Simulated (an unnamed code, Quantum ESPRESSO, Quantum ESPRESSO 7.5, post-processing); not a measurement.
# 1T-NiTe2, 1 layer in a field-effect set-up

Aim: where the induced charge goes and how the bands change when 1T-NiTe2, 1 layer is doped by a gate.

Program: Quantum ESPRESSO 7.5. Level of theory: plane-wave DFT, PBE, GBRV ultrasoft pseudopotentials (geometry by the unnamed code with PAW datasets; geometry under PBE). Results are calculated unless marked as measured.

Most raw output is cut from this account.

## (1) The starting structure

The cell holds 3 atoms: 2 Te and 1 Ni. Its edges and angles: a = 3.780 Å, b = 3.780 Å, c = 24.504 Å, α = 90.0°, β = 90.0°, γ = 120.0°. It derives from NiTe2. Vacuum lies along c.

This run has no spin polarisation, although Ni can carry a moment. A spin-polarised state was not tried and may lie lower.

## (2) Relaxation with the unnamed code

The geometry comes first, from a plane-wave PAW code, so that the later runs on this slab share one structure.

File input.yaml:

```yaml
crystal:
  lattice:
    - [3.78, 0.0, 0.0]
    - [-1.89, 3.2735760263, 0.0]
    - [0.0, 0.0, 24.503961661]
  atoms:
    - { symbol: Te, position: [0.6666666667, 0.3333333333, 0.4489070034] }
    - { symbol: Ni, position: [0.0, 0.0, 0.5] }
    - { symbol: Te, position: [0.3333333333, 0.6666666667, 0.5510929966] }
kpoints:
  mp_grid: { grid: [12, 12, 1] }
hamiltonian:
  xc: pbe
scf:
  occupations: { method: fermi_dirac, width: 0.05 }
  convergence: { dr2_threshold: 1.0e-08 }
efield:
  axis: 3
  dipole_correction: true
  ramp_position: 0.97
  ramp_width: 0.04
relax:
  f_tol: 0.01
  cell: { fix: [c, alpha, beta] }
output:
  write_potential: true
  write_density: true
  volumetric_format: npy
```

On the command line:

```
dft run input.yaml --threads 4 --pin off --max-ram 8192MiB --backend cpu --events-out ev --progress --plain --runs-dir out
```

The job ended after 21 s (4 threads of Arm Neoverse V2, shared host; peak memory 0.66 GiB).

Relaxation path:

```tsv
step	energy less that of the first step (eV)	largest force component (eV/Å)	pressure (GPa)	volume (Å³)
1	0.0000	1.0591	1.35	303.21
2	-0.0722	0.5226	-0.68	302.00
3	-0.1149	0.1206	-0.09	302.81
4	-0.1164	0.0685	0.06	305.05
5	-0.1170	0.0017	0.00	304.41
6*	-0.1171	0.0017	0.00	304.41
```

Relaxation steps marked * repeat the geometry before them on a plane-wave basis chosen anew for their cell, so energy and pressure can jump there.

Forces are held to the 6 operations that the run works with; a distortion that breaks them can't arise in this run.

```tsv
cell as run	before	after	change
a (Å)	3.780	3.787	+0.2 %
b (Å)	3.780	3.787	+0.2 %
```

The atoms that moved most (Å, along periodic axes as changes of fractional coordinates times the final cell, across vacuum about the mean position):

```tsv
atom	dx	dy	dz	length
Te3	0.000	0.000	0.109	0.109
Te1	0.000	0.000	-0.109	0.109
```

The relaxed structure:

```cif
data_structure
_symmetry_space_group_name_H-M 'P 1'
_symmetry_Int_Tables_number 1
_cell_length_a 3.7874
_cell_length_b 3.7874
_cell_length_c 24.5040
_cell_angle_alpha 90.000
_cell_angle_beta 90.000
_cell_angle_gamma 120.000
_cell_volume 304.41
loop_
_atom_site_label
_atom_site_type_symbol
_atom_site_fract_x
_atom_site_fract_y
_atom_site_fract_z
_atom_site_occupancy
Te1 Te 0.66667 0.33333 0.44445 1
Ni2 Ni 0.00000 0.00000 0.50000 1
Te3 Te 0.33333 0.66667 0.55555 1
```

Read from the output:

- free energy: -19800.0920 eV
- energy at zero smearing: -19800.0865 eV
- smearing term TS: 0.01115 eV
- Fermi energy: -0.6779 eV
- symmetry operations: 6
- work function of the upper face: 4.454 eV
- work function of the lower face: 4.454 eV
- dipole along the normal: -2.82e-6 e·Å

## (3) Self-consistent run: neutral sheet, no gate

The neutral sheet is the reference for densities and bands.

Level of this step: plane-wave DFT, PBE, GBRV ultrasoft pseudopotentials (Quantum ESPRESSO 7.5).

File g0.in:

```
&control
  prefix = 'g0'
  outdir = './out'
  pseudo_dir = './pseudo'
  calculation = 'scf'
  tprnfor = .true.
  tefield = .true.
  dipfield = .true.
/
&system
  ibrav = 0
  nat = 3
  ntyp = 2
  ecutwfc = 40
  ecutrho = 200
  occupations = 'smearing'
  smearing = 'fd'
  degauss = 0.004
  edir = 3
  emaxpos = 0.224696
  eopreg = 0.01
  eamp = 0.0
  nbnd = 21
/
&electrons
  conv_thr = 1e-07
  mixing_beta = 0.4
  electron_maxstep = 120
  mixing_mode = 'local-TF'
/
ATOMIC_SPECIES
  Te  127.6000  te_pbe_v1.uspp.F.UPF
  Ni  58.6934  ni_pbe_v1.4.uspp.F.UPF
CELL_PARAMETERS angstrom
  3.78741583233186 0.00000000000000 0.00000000000000
  -1.89370791616593 3.27999832549477 0.00000000000000
  0.00000000000000 0.00000000000000 24.50396166100000
ATOMIC_POSITIONS crystal
  Te  0.666666666667 0.333333333333 0.444446763712
  Ni  -0.000000000000 0.000000000000 0.499999998952
  Te  0.333333333333 0.666666666667 0.555553237336
K_POINTS automatic
  12 12 1 0 0 0
```

On the command line:

```
OMP_NUM_THREADS=1 mpirun -n 4 pw.x -nk 4 -in g0.in > g0.out
```

Numbers from this step:

* free energy: -5391.9371 eV
* energy at zero smearing: -5391.9303 eV
* Fermi energy: -1.325 eV
* dipole along the normal: -6.25e-4 e·Å
* valence top, on the run's zero: -0.9405 eV
* conduction bottom, on the run's zero: -1.392 eV

By band count these two levels touch or overlap: there is no gap, and they are no band edges.

The run needed 23 iterations to bring the estimated error under 1e-07 Ry.

## (4) Valence density

The density shows how far the electrons spill into the vacuum.

File g0.rho.in:

```
&inputpp
  prefix = 'g0'
  outdir = './out'
  filplot = 'g0.rho.dat'
  plot_num = 0
/
```

On the command line:

```
OMP_NUM_THREADS=1 mpirun -n 4 pp.x -in g0.rho.in > g0.rho.out
```

This step gave:

| Item | Value |
| --- | --- |
| electrons by integration | 30.00 e |

Mean over planes. The valence density, planar mean by z:

```tsv
z (Å)	valence density, planar mean (e/Å³)
7	7.6e-5
8	9.6e-4
9	0.0135
10	0.147
11	0.248
12	1.40
13	0.341
14	0.212
15	0.0506
16	0.00354
17	2.7e-4
18	2.3e-5
```

Valence density in the ca plane at fractional y = 0.000, with atoms of Ni within 0.2 Å of it. It is the smooth field of the valence electrons, not physical close to the nuclei.

Ten steps, logarithmic in the rise over the least value, from '0' (0 e/Å³) to '9' (37 e/Å³), each cell a mean:
```
00000000000000000000013797210000000000000000
00000000000000000000011343110000000000000000
00000000000000000000111111110000000000000000
00000000000000000001111101111100000000000000
00000000000000000001111000111100000000000000
00000000000000000001111000111100000000000000
00000000000000000000111111111000000000000000
00000000000000000000011222110000000000000000
00000000000000000000012675210000000000000000
00000000000000000000014898310000000000000000
```
Columns run along c (16.0 Å, from fractional 0.15 to 0.80 of the cell), rows up along a (3.8 Å). Atoms in or near the plane, at fractional coordinates: Ni at (0.50, 0.00).

## (5) Potential by pp.x

The neutral sheet's potential is written as the reference.

File g0.pot.in:

```
&inputpp
  prefix = 'g0'
  outdir = './out'
  filplot = 'g0.pot.dat'
  plot_num = 11
/
```

On the command line:

```
OMP_NUM_THREADS=1 mpirun -n 4 pp.x -in g0.pot.in > g0.pot.out
```

Hardware: 4 MPI ranks.

## (6) Band structure: neutral sheet, no gate

A bands run reads the converged density and follows the path given under K_POINTS.

g0.bands.in is the input of step 3 with these lines changed:

```diff
@@ -1,7 +1,6 @@
 &control
-  prefix = 'g0'
+  prefix = 'g0.bands'
   outdir = './out'
   pseudo_dir = './pseudo'
-  calculation = 'scf'
-  tprnfor = .true.
+  calculation = 'bands'
   tefield = .true.
@@ -41,3 +40,7 @@
   Te  0.333333333333 0.666666666667 0.555553237336
-K_POINTS automatic
-  12 12 1 0 0 0
+K_POINTS crystal_b
+4
+  0.0000000000 0.0000000000 0.0000000000 14
+  0.5000000000 0.0000000000 0.0000000000 14
+  0.3333333333 0.3333333333 0.0000000000 14
+  0.0000000000 0.0000000000 0.0000000000 1
```

On the command line:

```
cp -r out/g0.save out/g0.bands.save
cp out/g0.xml out/g0.bands.xml
OMP_NUM_THREADS=1 mpirun -n 4 pw.x -nk 4 -in g0.bands.in > g0.bands.out
```

Read from the output:

| Item | Value |
| --- | --- |
| valence top, on the run's zero | -0.9433 eV |
| conduction bottom, on the run's zero | -1.396 eV |

Band numbers count within the set of bands kept for display. Electronic bands along the path, in eV, zero at the Fermi level; # counts the bands kept:

```tsv
point	#6	#7	#8	#9	#10	#11	#12	#13
Γ	-1.77	-0.79	0.38	0.38	1.55	1.55	3.67	3.93
halfway	-2.15	-1.49	-0.82	-0.74	0.21	1.42	4.00	4.53
M	-2.17	-2.16	-2.04	-1.99	0.75	1.28	3.00	5.07
halfway	-2.41	-2.19	-1.78	-1.67	0.36	0.69	4.12	5.91
K	-2.85	-2.25	-1.70	-1.70	0.29	0.29	4.40	6.31
halfway	-2.15	-1.55	-1.52	-0.54	0.30	0.79	4.71	4.78
Γ	-1.77	-0.79	0.38	0.38	1.55	1.55	3.67	3.93
```

By band count these two levels touch or overlap: there is no gap, and they are no band edges.

## (7) Self-consistent run: charge 0.0247 e against a gate

gate = .true. adds a charged plate at zgate that balances tot_charge; a barrier (block_1 to block_2, block_height) keeps the electrons off it, and dipfield leaves the far side free of field. Negative tot_charge adds electrons. The total energies that the log prints beside a gate are not used here.

g1.in is the input of step 3 with these lines changed:

```diff
@@ -1,3 +1,3 @@
 &control
-  prefix = 'g0'
+  prefix = 'g1'
   outdir = './out'
@@ -8,2 +8,3 @@
   dipfield = .true.
+  gate = .true.
 /
@@ -22,2 +23,8 @@
   eamp = 0.0
+  zgate = 0.236696
+  block = .true.
+  block_1 = 0.155077
+  block_2 = 0.318316
+  block_height = 2.0
+  tot_charge = 0.0247
   nbnd = 21
@@ -29,2 +36,3 @@
   mixing_mode = 'local-TF'
+  startingpot = 'file'
 /
```

On the command line:

```
cp -r out/g0.save out/g1.save
OMP_NUM_THREADS=1 mpirun -n 4 pw.x -nk 4 -in g1.in > g1.out
```

Hardware: 4 MPI ranks.

Numbers from this step:

```
Fermi energy : -1.425 eV
```

Routines nest. By routine:

```tsv
routine	calls
PWSCF	1
electrons	1
c_bands	15
cegterg	75
h_psi	445
fftw	10371
vloc_psi	445
mix_rho	15
sum_band	15
ffts	1753
sum_band:loo	15
newd	16
addusdens	15
v_of_rho	16
```

The run needed 15 iterations to bring the estimated error under 1e-07 Ry.

## (8) Density by pp.x

File g1.rho.in:

```
&inputpp
  prefix = 'g1'
  outdir = './out'
  filplot = 'g1.rho.dat'
  plot_num = 0
/
```

On the command line:

```
OMP_NUM_THREADS=1 mpirun -n 4 pp.x -in g1.rho.in > g1.rho.out
```

This step gave:

* electrons by integration: 29.98 e

The density integrates to 29.975 electrons, as the 29.98 of the input ask.

## (9) Potential by pp.x

The potential should show the barrier, the kink at the plate, the step of the dipole correction and a flat far side.

File g1.pot.in:

```
&inputpp
  prefix = 'g1'
  outdir = './out'
  filplot = 'g1.pot.dat'
  plot_num = 11
/
```

On the command line:

```
OMP_NUM_THREADS=1 mpirun -n 4 pp.x -in g1.pot.in > g1.pot.out
```

Electrostatic potential energy of an electron, with the sawtooth; zero at the Fermi level. The potential energy, planar mean by z:

```tsv
z (Å)	potential energy, planar mean (eV)
0	4.50
1	4.50
2	4.50
3	4.50
4	25.6
5	31.7
6	32.8
7	32.4
8	4.87
9	4.28
10	0.999
11	18.2
12	-9.19
13	3.18
14	12.6
15	3.17
16	4.40
17	4.49
18	4.50
19	4.50
20	4.50
21	4.50
22	4.50
23	4.50
24	4.50
```

## (10) Induced charge

Table of planar mean by z:

```tsv
z (Å)	planar mean (e/Å³)
4.0	-6.5e-8
4.5	-2.0e-7
5.0	-6.4e-7
5.5	-2.1e-6
6.0	-6.7e-6
6.5	-2.2e-5
7.0	-7.5e-5
7.5	-2.2e-4
8.0	-3.9e-4
8.5	-5.8e-4
9.0	-8.6e-4
9.5	-0.00104
10.0	-5.6e-4
10.5	-8.0e-5
11.0	-1.4e-4
11.5	-9.4e-5
12.0	6.2e-5
12.5	3.7e-5
13.0	1.7e-5
13.5	4.6e-6
14.0	-4.3e-5
14.5	-4.1e-5
15.0	-4.6e-6
15.5	8.2e-6
16.0	7.1e-6
16.5	4.0e-6
17.0	1.9e-6
17.5	7.8e-7
18.0	3.0e-7
18.5	1.2e-7
19.0	4.7e-8
```

The running integral, electrons below z by z:

```tsv
z (Å)	running integral, electrons below z (e/Å²)
4	-3.2e-8
5	-3.2e-7
6	-3.3e-6
7	-3.6e-5
8	-2.8e-4
9	-9.0e-4
10	-0.00180
11	-0.00196
12	-0.00200
13	-0.00196
14	-0.00197
15	-0.00200
16	-0.00199
17	-0.00199
18	-0.00199
19	-0.00199
20	-0.00199
21	-0.00199
22	-0.00199
23	-0.00199
24	-0.00199
```

## (11) Self-consistent run: charge 0.0742 e against a gate

g2.in is the input of step 7 with these lines changed:

```diff
@@ -1,3 +1,3 @@
 &control
-  prefix = 'g1'
+  prefix = 'g2'
   outdir = './out'
@@ -28,3 +28,3 @@
   block_height = 2.0
-  tot_charge = 0.0247
+  tot_charge = 0.0742
   nbnd = 21
```

On the command line:

```
cp -r out/g1.save out/g2.save
OMP_NUM_THREADS=1 mpirun -n 4 pw.x -nk 4 -in g2.in > g2.out
```

This step gave:

```
Fermi energy : -1.687 eV
```

## (12) Density by pp.x

File g2.rho.in:

```
&inputpp
  prefix = 'g2'
  outdir = './out'
  filplot = 'g2.rho.dat'
  plot_num = 0
/
```

On the command line:

```
OMP_NUM_THREADS=1 mpirun -n 4 pp.x -in g2.rho.in > g2.rho.out
```

This step gave:

| Property | Result |
| --- | --- |
| electrons by integration | 29.93 e |

## (13) Electrostatic potential

The vacuum level is read from the electrostatic potential (plot_num = 11), averaged over planes.

File g2.pot.in:

```
&inputpp
  prefix = 'g2'
  outdir = './out'
  filplot = 'g2.pot.dat'
  plot_num = 11
/
```

On the command line:

```
OMP_NUM_THREADS=1 mpirun -n 4 pp.x -in g2.pot.in > g2.pot.out
```

## (14) Band structure: charge 0.0742 e against a gate

g2.bands.in is the input of step 6 with these lines changed:

```diff
@@ -1,3 +1,3 @@
 &control
-  prefix = 'g0.bands'
+  prefix = 'g2.bands'
   outdir = './out'
@@ -7,2 +7,3 @@
   dipfield = .true.
+  gate = .true.
 /
@@ -21,2 +22,8 @@
   eamp = 0.0
+  zgate = 0.236696
+  block = .true.
+  block_1 = 0.155077
+  block_2 = 0.318316
+  block_height = 2.0
+  tot_charge = 0.0742
   nbnd = 21
```

On the command line:

```
cp -r out/g2.save out/g2.bands.save
cp out/g2.xml out/g2.bands.xml
OMP_NUM_THREADS=1 mpirun -n 4 pw.x -nk 4 -in g2.bands.in > g2.bands.out
```

Read from the output:

| Quantity | Value |
| --- | --- |
| valence top, on the run's zero | -1.258 eV |
| conduction bottom, on the run's zero | -1.681 eV |

Band numbers count within the set of bands kept for display. Electronic bands along the path, in eV, zero at the Fermi level; # counts the bands kept:

```tsv
point	#6	#7	#8	#9	#10	#11	#12	#13
Γ	-1.71	-0.63	0.43	0.43	1.60	1.60	3.82	4.32
halfway	-2.10	-1.44	-0.77	-0.66	0.32	1.47	4.10	4.62
M	-2.12	-2.12	-2.00	-1.89	0.84	1.33	3.09	5.18
halfway	-2.35	-2.15	-1.72	-1.62	0.43	0.77	4.25	6.06
K	-2.78	-2.21	-1.66	-1.65	0.37	0.37	4.55	6.47
halfway	-2.11	-1.50	-1.47	-0.45	0.37	0.88	4.77	5.31
Γ	-1.71	-0.63	0.43	0.43	1.60	1.60	3.82	4.32
```

By band count these two levels touch or overlap: there is no gap, and they are no band edges.

## (15) Induced charge

The planar mean by z:

z (Å), planar mean (e/Å³) and a bar from the least value:
```
        4    0.00000 #############################
        5    0.00000 #############################
        6   -0.00001 #############################
        7   -0.00008 ############################
        8   -0.00053 ########################
        9   -0.00220 #######
       10   -0.00285 
       11   -0.00049 ########################
       12    0.00011 ##############################
       13    0.00005 #############################
       14   -0.00010 ############################
       15   -0.00002 #############################
       16    0.00001 #############################
       17    0.00000 #############################
       18    0.00000 #############################
       19    0.00000 #############################
```

The running integral, electrons below z by z:

```tsv
z (Å)	running integral, electrons below z (e/Å²)
5	-3.2e-7
6	-3.3e-6
7	-3.6e-5
8	-3.2e-4
9	-0.00160
10	-0.00479
11	-0.00584
12	-0.00604
13	-0.00591
14	-0.00592
15	-0.00599
16	-0.00598
17	-0.00598
18	-0.00597
19	-0.00597
20	-0.00597
21	-0.00597
22	-0.00597
23	-0.00597
24	-0.00597
```

## (16) Self-consistent run: charge 0.1485 e against a gate

g3.in is the input of step 11 with these lines changed:

```diff
@@ -1,3 +1,3 @@
 &control
-  prefix = 'g2'
+  prefix = 'g3'
   outdir = './out'
@@ -28,3 +28,3 @@
   block_height = 2.0
-  tot_charge = 0.0742
+  tot_charge = 0.1485
   nbnd = 21
```

On the command line:

```
cp -r out/g2.save out/g3.save
OMP_NUM_THREADS=1 mpirun -n 4 pw.x -nk 4 -in g3.in > g3.out
```

Numbers from this step:

- Fermi energy: -2.088 eV

## (17) Density by pp.x

File g3.rho.in:

```
&inputpp
  prefix = 'g3'
  outdir = './out'
  filplot = 'g3.rho.dat'
  plot_num = 0
/
```

On the command line:

```
OMP_NUM_THREADS=1 mpirun -n 4 pp.x -in g3.rho.in > g3.rho.out
```

Numbers from this step:

| Property | Result |
| --- | --- |
| electrons by integration | 29.85 e |

## (18) Potential by pp.x

File g3.pot.in:

```
&inputpp
  prefix = 'g3'
  outdir = './out'
  filplot = 'g3.pot.dat'
  plot_num = 11
/
```

On the command line:

```
OMP_NUM_THREADS=1 mpirun -n 4 pp.x -in g3.pot.in > g3.pot.out
```

Each curve counts from the Fermi level of its own run.

The runs together. The potential energy by z:

```tsv
z (Å)	2.0×10¹³ holes per cm² (eV)	6.0×10¹³ holes per cm² (eV)	1.20×10¹⁴ holes per cm² (eV)
0.0	4.50	4.51	4.53
0.5	4.50	4.51	4.53
1.0	4.50	4.51	4.53
1.5	4.50	4.51	4.53
2.0	4.50	4.51	4.53
2.5	4.50	4.51	4.53
3.0	4.50	4.51	4.53
3.5	4.50	4.51	4.53
4.0	25.6	25.6	25.6
4.5	31.7	31.7	31.7
5.0	31.7	31.7	31.7
5.5	31.8	32.1	32.6
6.0	32.8	35.5	39.5
6.5	32.6	34.9	38.4
7.0	32.4	34.4	37.4
7.5	31.7	33.3	35.7
8.0	4.87	6.09	7.97
8.5	4.66	5.52	6.87
9.0	4.28	4.82	5.67
9.5	3.24	3.51	3.94
10.0	0.999	1.11	1.28
10.5	12.5	12.5	12.6
11.0	18.2	18.2	18.2
11.5	3.32	3.34	3.37
12.0	-9.19	-9.17	-9.13
12.5	-9.24	-9.21	-9.17
13.0	3.18	3.20	3.24
13.5	18.1	18.2	18.2
14.0	12.6	12.6	12.6
14.5	1.01	1.02	1.05
15.0	3.17	3.18	3.21
15.5	4.14	4.15	4.17
16.0	4.40	4.41	4.43
16.5	4.47	4.48	4.50
17.0	4.49	4.50	4.52
17.5	4.49	4.51	4.53
18.0	4.50	4.51	4.53
18.5	4.50	4.51	4.53
19.0	4.50	4.51	4.53
19.5	4.50	4.51	4.53
20.0	4.50	4.51	4.53
20.5	4.50	4.51	4.53
21.0	4.50	4.51	4.53
21.5	4.50	4.51	4.53
22.0	4.50	4.51	4.53
22.5	4.50	4.51	4.53
23.0	4.50	4.51	4.53
23.5	4.50	4.51	4.53
24.0	4.50	4.51	4.53
```

## (19) Band structure: charge 0.1485 e against a gate

g3.bands.in is the input of step 14 with these lines changed:

```diff
@@ -1,3 +1,3 @@
 &control
-  prefix = 'g2.bands'
+  prefix = 'g3.bands'
   outdir = './out'
@@ -27,3 +27,3 @@
   block_height = 2.0
-  tot_charge = 0.0742
+  tot_charge = 0.1485
   nbnd = 21
```

On the command line:

```
cp -r out/g3.save out/g3.bands.save
cp out/g3.xml out/g3.bands.xml
OMP_NUM_THREADS=1 mpirun -n 4 pw.x -nk 4 -in g3.bands.in > g3.bands.out
```

Read from the output:

```
valence top, on the run's zero       : -1.612 eV
conduction bottom, on the run's zero : -2.003 eV
```

Band numbers count within the set of bands kept for display. Electronic bands along the path, in eV, zero at the Fermi level; # counts the bands kept:

```tsv
point	#6	#7	#8	#9	#10	#11	#12	#13
Γ	-1.65	-0.49	0.48	0.48	1.65	1.65	3.85	4.35
halfway	-2.05	-1.39	-0.73	-0.57	0.43	1.53	4.17	4.66
M	-2.08	-2.07	-1.96	-1.78	0.92	1.39	3.18	5.28
halfway	-2.29	-2.10	-1.66	-1.56	0.51	0.86	4.36	6.13
K	-2.70	-2.16	-1.62	-1.58	0.45	0.45	4.68	6.56
halfway	-2.06	-1.44	-1.42	-0.36	0.44	0.97	4.80	5.37
Γ	-1.65	-0.49	0.48	0.48	1.65	1.65	3.85	4.35
```

By band count these two levels touch or overlap: there is no gap, and they are no band edges.

## (20) Induced charge

The planar mean by z:

z (Å), planar mean (e/Å³) and a bar from the least value:
```
        5    0.00000 #############################
        6   -0.00001 #############################
        7   -0.00008 ############################
        8   -0.00067 ##########################
        9   -0.00396 ############
       10   -0.00664 
       11   -0.00100 ########################
       12    0.00028 ##############################
       13    0.00002 #############################
       14   -0.00007 ############################
       15   -0.00006 #############################
       16    0.00001 #############################
       17    0.00001 #############################
       18    0.00000 #############################
       19    0.00000 #############################
```

The running integral, electrons below z by z:

```tsv
z (Å)	running integral, electrons below z (e/Å²)
5	-3.2e-7
6	-3.3e-6
7	-3.6e-5
8	-3.6e-4
9	-0.00246
10	-0.00912
11	-0.0116
12	-0.0121
13	-0.0118
14	-0.0119
15	-0.0120
16	-0.0120
17	-0.0120
18	-0.0120
19	-0.0120
20	-0.0120
21	-0.0120
22	-0.0120
23	-0.0120
24	-0.0120
```

[end of part 1 of 2]

[Logs are printed without paths, hosts, clocks, repeated set-up lines and the standing remarks that a program may print on its own settings, such as how far it seeks lower states.]

[Hosts, paths, dates, database ids (printed as entryN), source tags and the programs' standing remarks are cut or masked in the printed files.]

[Maps of the electrostatic potential energy from the unnamed code leave out the sawtooth potential of an applied field or a dipole correction, so their vacuum need not be flat; planar profiles and work functions include it.]
